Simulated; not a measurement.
## (SiC)1(AlN)2 [001] superlattice, started as zinc blende: phonon inputs changed

Wanted: the effect of changed and faulty phonon settings on (SiC)1(AlN)2 [001] superlattice, started as zinc blende.

Program: an electronic-structure code. Level of theory: DFT LDA, scalar-relativistic, plane waves, PAW. Results are calculated unless marked as measured.

The structure was built from a prototype and need not be the compound's stable phase.

## Step 1: The starting structure

Symmetry: Imm2, No. 44, orthorhombic system. The conventional cell has a = 3.071 Å, b = 3.073 Å, c = 13.014 Å, α = 90.00°, β = 90.00°, γ = 90.00°. Nearest to Al lie 2 N at 1.91 Å and 2 C at 1.94 Å. Al has 4 N at 1.85 to 1.90 Å nearest. Nearest to C lie 2 Si at 1.81 Å and 2 Al at 1.94 Å. Nearest to N lie 4 Al at 1.85 to 1.91 Å. N has 2 Si at 1.87 Å and 2 Al at 1.90 Å nearest. Si has 2 C at 1.81 Å and 2 N at 1.87 Å nearest. Farther neighbours and most contacts between anions are not listed.

Coordinates:

```cif
data_structure
_symmetry_space_group_name_H-M 'P 1'
_symmetry_Int_Tables_number 1
_cell_length_a 3.0705
_cell_length_b 3.0731
_cell_length_c 6.8601
_cell_angle_alpha 102.943
_cell_angle_beta 77.068
_cell_angle_gamma 90.000
_cell_volume 61.40
loop_
_atom_site_label
_atom_site_type_symbol
_atom_site_fract_x
_atom_site_fract_y
_atom_site_fract_z
_atom_site_occupancy
Al1 Al 0.33359 0.66641 0.33282 1
Al2 Al 0.66641 0.33359 0.66719 1
C3 C 0.42517 0.07483 0.14966 1
N4 N 0.74596 0.75404 0.50809 1
N5 N 0.08031 0.41969 0.83939 1
Si6 Si 0.99857 0.00143 0.00286 1
```

## Step 2: Modes at Γ

The cell comes from relaxations at this level that are not shown. The zone centre is the only wavevector solved here; it holds the modes that light can see, as far as symmetry allows. The response to a homogeneous field gives the Born charges and the dielectric tensor, and its change with displacement the Raman tensors.

input.yaml reads:

```yaml
crystal:
  lattice:
    - [2.1711840807, 2.1711840807, 0.0]
    - [-2.1730431919, 2.1730431919, 0.0]
    - [2.1721136363, -0.0009295556, 6.5071300184]
  atoms:
    - { symbol: Al, position: [0.3335886402, 0.6664113598, 0.3328227195] }
    - { symbol: Al, position: [0.6664064619, 0.3335935381, 0.6671870761] }
    - { symbol: C, position: [0.425172233, 0.074827767, 0.149655534] }
    - { symbol: "N", position: [0.7459569897, 0.7540430103, 0.5080860206] }
    - { symbol: "N", position: [0.0803050186, 0.4196949814, 0.8393899628] }
    - { symbol: Si, position: [-0.0014293435, 0.0014293435, 0.002858687] }
kpoints:
  mp_grid: { grid: [8, 8, 8] }
hamiltonian:
  xc: lda
scf:
  occupations: { method: fixed }
output:
  eigenvalues: true
phonons:
  method: dfpt
  dielectric: true
  rigid_motions: translations
  raman: true
```

Command:

```console
dft run input.yaml --threads 8 --pin off --max-ram 14336MiB --backend cpu --events-out ev --progress --plain --runs-dir out
```

Numbers of over 12 decimals in the logs are rounded to 6 here.

Output:

```text
Warning: crystal.symmetry: narrowed to the stabiliser of the run's FFT grids — unitary ops 4 → 1. A phonons.method: dfpt run fills in the rows of the dynamical matrix that it does not solve by its symmetry operations, which is exact only for operations that map its FFT grids onto themselves: filled in by any other, the frequencies could depend on the order in which like atoms are typed, or, by more than the grids' own error, on where the crystal sits among the grids' points. Excluded: 3 operations. The run can therefore solve more perturbations, solve them on more k-points, or both, and cost more. [rest of the remark cut]
Engine: dft, x86_64-unknown-linux-gnu
Pseudopotentials: kind: paw
Pseudopotential: Al, paw, valence charge 3, recommended cutoff 420 eV (normal), Al.paw
Pseudopotential: C, paw, valence charge 4, recommended cutoff 420 eV (normal), C.paw
Pseudopotential: N, paw, valence charge 5, recommended cutoff 420 eV (normal), N.paw
Pseudopotential: Si, paw, valence charge 4, recommended cutoff 420 eV (normal), Si.paw
Functional definition: SPW92
  exchange = slater_x
  correlation = pw_c
Crystal: 6 atoms, lattice volume = 61.402 Å³
Basis set: ecut = 420 eV, 1209 PW (Γ), exchange–correlation on 48×48×96 points (8 copies of the dense FFT grid, shifted against one another)
Bands: 18, of which v1, the nominal top of the filled ones, is band 12 counted from 1 (11 counted from 0)
Symmetry: 4 space group operations
k-points: 260 of 512 (irreducible under 1 space group operation, time reversal used)
Non-local potential: Al, projectors of the file, l = 0: 2, l = 1: 2, l = 2: 1
Non-local potential: C, projectors of the file, l = 0: 2, l = 1: 2, l = 2: 1
Non-local potential: N, projectors of the file, l = 0: 2, l = 1: 2, l = 2: 1
Non-local potential: Si, projectors of the file, l = 0: 2, l = 1: 2, l = 2: 2
PAW form: soft (Blöchl's): semilocal exchange-correlation on the pseudo side does not see the compensation charge
PAW frozen core: Al, regenerated for the run's functional, and the local potential with it (the file was generated under x = pbe(κ = 0.804, μ = 0.219515), c = pbe(β = 0.066725))
PAW frozen core: C, regenerated for the run's functional, and the local potential with it (the file was generated under x = pbe(κ = 0.804, μ = 0.219515), c = pbe(β = 0.066725))
PAW frozen core: N, regenerated for the run's functional, and the local potential with it (the file was generated under x = pbe(κ = 0.804, μ = 0.219515), c = pbe(β = 0.066725))
PAW frozen core: Si, regenerated for the run's functional, and the local potential with it (the file was generated under x = pbe(κ = 0.804, μ = 0.219515), c = pbe(β = 0.066725))
PAW one-centre angular grid: Al, 110 points (default); XC on 64 Gauss nodes
PAW one-centre angular grid: C, 110 points (default); XC on 64 Gauss nodes
PAW one-centre angular grid: N, 110 points (default); XC on 64 Gauss nodes
PAW one-centre angular grid: Si, 110 points (default); XC on 64 Gauss nodes
Initial density: superposition of atomic densities (neutral atoms: chi_scale 0, normalization atom), corrected by the library's trained network
Initial wavefunctions: pseudopotential atomic-orbital guess
Functional: x = slater, c = lda
SCF iter   1: F=—  HF=-2631.118749 eV  |F-HF|=—  |Δ(HF+E_count)|=         —  Δρ=8.42e-3  dr2=5.22e-2  ethr=1.77e-3  ⟨swp⟩=4.0  Hψ=22748  notcnv=0  defer=1004
preconditioner: auto → none  [insulator: Δε(μ)=0.848 eV  Ē_g=12.657 eV  n_scr=12 (ndim 8)  ℏωp=23.2 eV  f_vac=0.000  ε∞_Penn≈4.4]
SCF iter   2: F=—  HF=-2631.108126 eV  |F-HF|=—  |Δ(HF+E_count)|=   1.06e-2  Δρ=5.55e-3  dr2=1.66e-2  ethr=2.18e-4  ⟨swp⟩=2.3  Hψ=9919  notcnv=0  defer=1040
SCF iter   3: F=—  HF=-2631.103955 eV  |F-HF|=—  |Δ(HF+E_count)|=   4.17e-3  Δρ=1.88e-3  dr2=1.32e-3  ethr=6.93e-5  ⟨swp⟩=2.1  Hψ=7177  notcnv=0  defer=1040
SCF iter   4: F=—  HF=-2631.103620 eV  |F-HF|=—  |Δ(HF+E_count)|=   3.35e-4  Δρ=7.61e-4  dr2=2.81e-4  ethr=5.51e-6  ⟨swp⟩=2.5  Hψ=6955  notcnv=0  defer=1040
SCF iter   5: F=—  HF=-2631.103547 eV  |F-HF|=—  |Δ(HF+E_count)|=   7.31e-5  Δρ=1.36e-4  dr2=1.22e-5  ethr=1.17e-6  ⟨swp⟩=2.5  Hψ=6509  notcnv=0  defer=727
SCF iter   6: F=—  HF=-2631.103545 eV  |F-HF|=—  |Δ(HF+E_count)|=   1.81e-6  Δρ=4.96e-5  dr2=1.29e-6  ethr=5.07e-8  ⟨swp⟩=2.4  Hψ=6459  notcnv=0  defer=439
SCF iter   7: F=—  HF=-2631.103545 eV  |F-HF|=—  |Δ(HF+E_count)|=   9.26e-7  Δρ=1.81e-5  dr2=1.12e-7  ethr=5.38e-9  ⟨swp⟩=2.2  Hψ=7245  notcnv=0  defer=432
SCF iter   8: F=—  HF=-2631.103545 eV  |F-HF|=—  |Δ(HF+E_count)|=   2.13e-9  Δρ=4.45e-6  dr2=6.16e-9  ethr=4.67e-10  ⟨swp⟩=2.0  Hψ=7013  notcnv=0  defer=432
SCF iter   9: F=—  HF=-2631.103545 eV  |F-HF|=—  |Δ(HF+E_count)|=  6.62e-10  Δρ=9.00e-7  dr2=4.84e-10  ethr=2.57e-11  ⟨swp⟩=2.8  Hψ=7780  notcnv=0  defer=432
SCF iter  10: F=-2631.103545 eV  HF=-2631.103545 eV  |F-HF|=4.32e-11  |Δ(HF+E_count)|=  7.19e-11  Δρ=2.48e-7  dr2=5.65e-11  ethr=1.00e-12  ⟨swp⟩=12.1  Hψ=32862  notcnv=0
SCF 1 converged in 10 iterations: F = -2631.103545 eV  dr2 = 5.65e-11
  greatest PAW one-centre occupation: 0.782 electrons in one spin orbital (limit 2), on the N atom at site 3 (counted from 0), in its partial waves of l = 0
NSCF: frozen V_eff on 4 k-points
DFPT response loops at Γ: preconditioner auto → Resta (q_TF=auto, 2.333 Å⁻¹)  ε∞=8.6 (no band partly filled); β = 1.00, the filter's whole step (`scf.mixing.beta` (0.50) is not read by the response loops at its default; to damp them type it under 1.00, their step now; it binds the ground state too); Broyden in place of MSR1
── the response to a field inside a basis, on 12×12×8 k-points: an SCF that follows is theirs, and a resumed run solves both again ──
Bands: 13, of which v1, the nominal top of the filled ones, is band 12 counted from 1 (11 counted from 0)
k-points: 576 of 1152 (irreducible under 1 space group operation, time reversal used)
Initial density: handed on by an earlier stage of this run
Initial wavefunctions: pseudopotential atomic-orbital guess (no wavefunctions were taken with the density)
Eigensolver: Dense (576 Hₖ)
SCF iter   1: F=—  HF=-2631.106586 eV  |F-HF|=—  |Δ(HF+E_count)|=         —  Δρ=3.89e-4  dr2=1.61e-5  ethr=1.00e-1
preconditioner: auto → none  [insulator: Δε(μ)=1.110 eV  Ē_g=10.081 eV  n_scr=12 (ndim 8)  ℏωp=23.2 eV  f_vac=0.000  ε∞_Penn≈6.3]
SCF iter   2: F=—  HF=-2631.106585 eV  |F-HF|=—  |Δ(HF+E_count)|=   9.42e-7  Δρ=1.84e-4  dr2=5.16e-6  ethr=6.70e-8
SCF iter   3: F=—  HF=-2631.106585 eV  |F-HF|=—  |Δ(HF+E_count)|=   5.27e-7  Δρ=8.39e-5  dr2=2.60e-6  ethr=2.15e-8
SCF iter   4: F=—  HF=-2631.106585 eV  |F-HF|=—  |Δ(HF+E_count)|=   4.44e-7  Δρ=1.49e-5  dr2=2.53e-7  ethr=1.08e-8
SCF iter   5: F=—  HF=-2631.106585 eV  |F-HF|=—  |Δ(HF+E_count)|=   5.93e-8  Δρ=4.88e-6  dr2=6.02e-9  ethr=1.05e-9
SCF iter   6: F=—  HF=-2631.106585 eV  |F-HF|=—  |Δ(HF+E_count)|=   1.49e-9  Δρ=2.73e-6  dr2=7.11e-9  ethr=2.51e-11
SCF iter   7: F=-2631.106585 eV  HF=-2631.106585 eV  |F-HF|=7.28e-12  |Δ(HF+E_count)|=   1.58e-9  Δρ=2.42e-7  dr2=2.03e-11  ethr=2.51e-11
SCF 1 converged in 7 iterations: F = -2631.106585 eV  dr2 = 2.03e-11
DFPT response loops at Γ: preconditioner auto → Resta (q_TF=auto, 2.333 Å⁻¹)  ε∞=7.4 (no band partly filled); β = 1.00, the filter's whole step (`scf.mixing.beta` (0.50) is not read by the response loops at its default; to damp them type it under 1.00, their step now; it binds the ground state too); Broyden in place of MSR1
DFPT response loops at Γ: mixed as the last ones told, above
WARN: field response: ε∞ stands inside a basis, on 12×12×8 points; the force constants stand on the 8×8×8 k-mesh, whose period is 13.23 times the interband length at k = (0.0000, 0.0000, -0.5000), direct gap 1.518 eV, under 14: take them and everything formed from them as unconverged, and compare with a denser kpoints.mp_grid
SCF converged after 10 iterations
Free energy (F): -2631.103545 eV
Harris-Foulkes:  -2631.103545 eV  (|F-HF|=4.32e-11)
Internal energy: -2631.103545 eV  (E = F + TS)
E sigma→0 (E₀):  -2631.103545 eV
Fermi energy:    9.305678 eV
--- Per-component energies (eV) ---
  E_band       = 56.112750
  E_kinetic    = 455.902424
  E_local      = -563.083414  (includes V_loc(G=0)·N_el)
  E_nonlocal   = 169.293678
  E_hartree    = 189.620714
  E_xc         = -306.379652
  E_vxc        = -325.147293  (∫ρ·V_xc dr)
  E_paw        = -1702.238644  (= ΣΔE_a)
  E_vpaw       = -60.094234  (= ΣTr[D̂ρ^β])
  E_aug_tail   = 0.000197  (compensation charges beyond the density's cutoff)
  E_ewald      = -874.637532
  E_core_change = 0.418684  (= ΣΔE_core)
  E_smearing   = -0.000000  (= −TS)
  E_closure    = 0.000000  (closes the sum)
  Σ components = -2631.103545   (vs F -2631.103545, Δ=0.00e0)
--- Band table (eV; the first three rows and the last of 260) ---
  k-point 0: bands = [... 8 lower, 6.2090, 7.6889, 7.7111, 8.7516, 10.9757, 11.8747, 13.1745, 14.6025, ... 2 higher]
  k-point 1: bands = [... 8 lower, 6.2576, 7.5216, 7.6749, 8.7311, 10.7617, 12.1437, 13.3642, 14.5874, ... 2 higher]
  k-point 2: bands = [... 8 lower, 6.3809, 7.0904, 7.5787, 8.6812, 10.4362, 12.6279, 13.7540, 14.6320, ... 2 higher]
  k-point 259: bands = [... 8 lower, 4.3991, 4.8331, 5.9482, 6.0734, 10.2602, 12.1949, 12.8966, 14.4836, ... 2 higher]
--- Phonons (Γ-DFPT): 18 representative perturbations + reference, on 260 of 512 k-points (Σ response iterations 54) ---
  ASR residual: 1.962e-4 → 0.000e0 eV/Å²; symmetrization residual: 9.194e-7 eV/Å²
  The last average, over the group as it would stand without the narrowing to the FFT grids, took up to 1.115e-6 eV/Å² of the zone centre's force constants
  ASR residual per site (eV/Å²): 6.06e-5 2.81e-5 3.28e-5 1.26e-4 1.96e-4 3.09e-5
  Γ frequencies (cm⁻¹): 0.00 0.00 0.00 277.27 281.81 316.09 318.03 451.28 473.25 547.62 599.40 668.66 678.30 719.11 731.14 794.65 871.79 892.62
  ε∞ (high-frequency dielectric tensor):
        5.450970     0.078452    -0.000000
        0.078452     5.450970    -0.000000
       -0.000000    -0.000000     5.375809
  ε⁰ (static dielectric tensor: ions relaxed, cell fixed):
       10.077618    -0.508165    -0.000000
       -0.508165    10.077618    -0.000000
       -0.000000    -0.000000     9.422482
  ε⁰ − ε∞ (ionic part):
        4.626648    -0.586618    -0.000000
       -0.586618     4.626648    -0.000000
       -0.000000    -0.000000     4.046673
  softest optical mode at Γ: 277.27 cm⁻¹; the repairs (sum rule, projections) moved no ω² at Γ by more than (2.17 cm⁻¹)²
  Born effective charges Z* (e; rows j = field, columns β = displacement):
    site 0:
         2.39797   -0.00751    0.00000
        -0.00751    2.39797   -0.00000
         0.00000   -0.00000    2.50141
    site 1:
         2.52552   -0.03839    0.00000
        -0.03839    2.52552   -0.00000
         0.00000   -0.00000    3.07435
    site 2:
        -2.85701   -0.27527    0.00000
        -0.27527   -2.85701    0.00000
         0.00000    0.00000   -2.34477
    site 3:
        -2.59740   -0.02506   -0.00000
        -0.02506   -2.59740    0.00000
        -0.00000    0.00000   -2.92549
    site 4:
        -2.72220    0.23381   -0.00000
         0.23381   -2.72220    0.00000
        -0.00000    0.00000   -2.67176
    site 5:
         3.25313    0.11242   -0.00000
         0.11242    3.25313   -0.00000
        -0.00000   -0.00000    2.36626
  Z* charge neutrality: 2.470e-3 e pre-enforcement
  solved inside a basis spanned on kpoints, on 12×12×8 k-points: ε∞ is read to err by 2.4e-2, Z* by 1.6e-2 e (field_mesh: kpoints solves on kpoints); Z* is corrected for what the basis lacks
  Raman tensors (in the event stream and the table raman_tensors.tsv): an entry may err by 2.9e0 Å², one of the second-order susceptibility by 2.3e0 pm/V (basis, points and sum rule); their sum over the sites missed zero by 6.155e-5 Å² ahead of its enforcement
  optical modes at Γ without the LO–TO term, one row a degenerate level:
      ω (cm⁻¹)  modes    IR ((D/Å)²/amu)  static Raman (Å⁴/amu)  depolarisation
        277.27      1             0.0023                 1.4404           0.750
        281.81      1             0.6377                 2.7179           0.750
        316.09      1             0.0515                 0.0827           0.750
        318.03      1             0.0562                 1.8240           0.750
        451.28      1             0.0488                 7.2622           0.086
        473.25      1             0.5191                21.9938           0.060
        547.62      1            25.0107                 8.5491           0.750
        599.40      1            16.9204                 6.7973           0.750
        668.66      1            15.0979                 3.4778           0.750
        678.30      1            50.1727                 6.3683           0.744
        719.11      1             0.3797                 3.7943           0.750
        731.14      1            30.6858                16.8931           0.750
        794.65      1             0.0637                43.5172           0.097
        871.79      1             3.6414                21.1162           0.250
        892.62      1            27.7750                 1.9052           0.750
  optical modes at Γ + LO–TO along q̂ = [1.0000, 0.0000, 0.0000]:
      ω (cm⁻¹)  modes    IR ((D/Å)²/amu)  static Raman (Å⁴/amu)  depolarisation
        277.28      1             0.0021                 1.4425           0.750
        283.57      1             0.3536                 2.3158           0.750
        316.21      1             0.0336                 0.0993           0.750
        318.18      1             0.0340                 1.8397           0.750
        451.28      1             0.0488                 7.2622           0.086
        473.25      1             0.5191                21.9938           0.060
        568.01      1            21.1109                 6.1193           0.750
        623.61      1             2.2585                 3.4750           0.750
        678.30      1            50.1727                 6.3683           0.744
        687.14      1            16.4877                 7.6616           0.750
        719.26      1             0.0070                 5.6142           0.750
        794.65      1             0.0637                43.5172           0.097
        802.20      1            28.3570                17.1558           0.750
        871.79      1             3.6414                21.1162           0.250
        990.23      1            47.9726                29.3881           0.750
  optical modes at Γ + LO–TO along q̂ = [0.0000, 1.0000, 0.0000]:
      ω (cm⁻¹)  modes    IR ((D/Å)²/amu)  static Raman (Å⁴/amu)  depolarisation
        277.28      1             0.0021                 1.4425           0.750
        283.57      1             0.3536                 2.3158           0.750
        316.21      1             0.0336                 0.0993           0.750
        318.18      1             0.0340                 1.8397           0.750
        451.28      1             0.0488                 7.2622           0.086
        473.25      1             0.5191                21.9938           0.060
        568.01      1            21.1109                 6.1193           0.750
        623.61      1             2.2585                 3.4750           0.750
        678.30      1            50.1727                 6.3683           0.744
        687.14      1            16.4877                 7.6616           0.750
        719.26      1             0.0070                 5.6142           0.750
        794.65      1             0.0637                43.5172           0.097
        802.20      1            28.3570                17.1558           0.750
        871.79      1             3.6414                21.1162           0.250
        990.23      1            47.9726                29.3881           0.750
  optical modes at Γ + LO–TO along q̂ = [0.0000, 0.0000, 1.0000]:
      ω (cm⁻¹)  modes    IR ((D/Å)²/amu)  static Raman (Å⁴/amu)  depolarisation
        277.27      1             0.0023                 1.4404           0.750
        281.81      1             0.6377                 2.7179           0.750
        316.09      1             0.0515                 0.0827           0.750
        318.03      1             0.0562                 1.8240           0.750
        451.42      1             0.0080                 6.7706           0.093
        474.72      1             0.0889                22.0187           0.060
        547.62      1            25.0107                 8.5491           0.750
        599.40      1            16.9204                 6.7973           0.750
        668.66      1            15.0979                 3.4778           0.750
        719.11      1             0.3797                 3.7943           0.750
        731.14      1            30.6858                16.8931           0.750
        794.29      1             0.1201                45.5486           0.109
        835.32      1            12.9832                 5.2149           0.347
        892.62      1            27.7750                 1.9052           0.750
        934.45      1            41.2455                48.0748           0.463
```

Elapsed: 3.6 min, on 8 threads of Intel Xeon 6975P-C (Granite Rapids), shared host; peak memory 4.9 GiB.

In the SCF lines HF is the Harris–Foulkes energy and dr2 the Hartree energy of the density residual, in eV; the loop may stop once dr2 is under the threshold and the program's other checks hold. Hψ counts applications of the Hamiltonian.

This step gave:

```
gap on the k-mesh                                       : 0.8207 eV
volume per atom                                         : 10.23 Å³
sum-rule residual before enforcement                    : 1.96e-4 eV/Å²
miss of the charge sum rule                             : 0.002470 e
estimated error of the dielectric tensor                : 0.02433
estimated error of the Born charges                     : 0.01563 e
point group                                             : mm2
highest optical mode at the zone centre (no LO-TO term) : 892.6 cm⁻¹
lowest optical zone-centre mode                         : 277.3 cm⁻¹
mean high-frequency dielectric constant                 : 5.426
largest Born charge (third of the trace)                : 2.957 e
mean static dielectric constant                         : 9.859
top of the zone-centre spectrum with the field          : 990.2 cm⁻¹
```

(Continued in part 2 of 2.)

[Logs are printed without paths, hosts, clocks, repeated set-up lines and the standing remarks that a program may print on its own settings, such as how far it seeks lower states.]

[Hosts, paths, dates, database ids (printed as entryN), source tags and the programs' standing remarks are cut or masked in the printed files.]
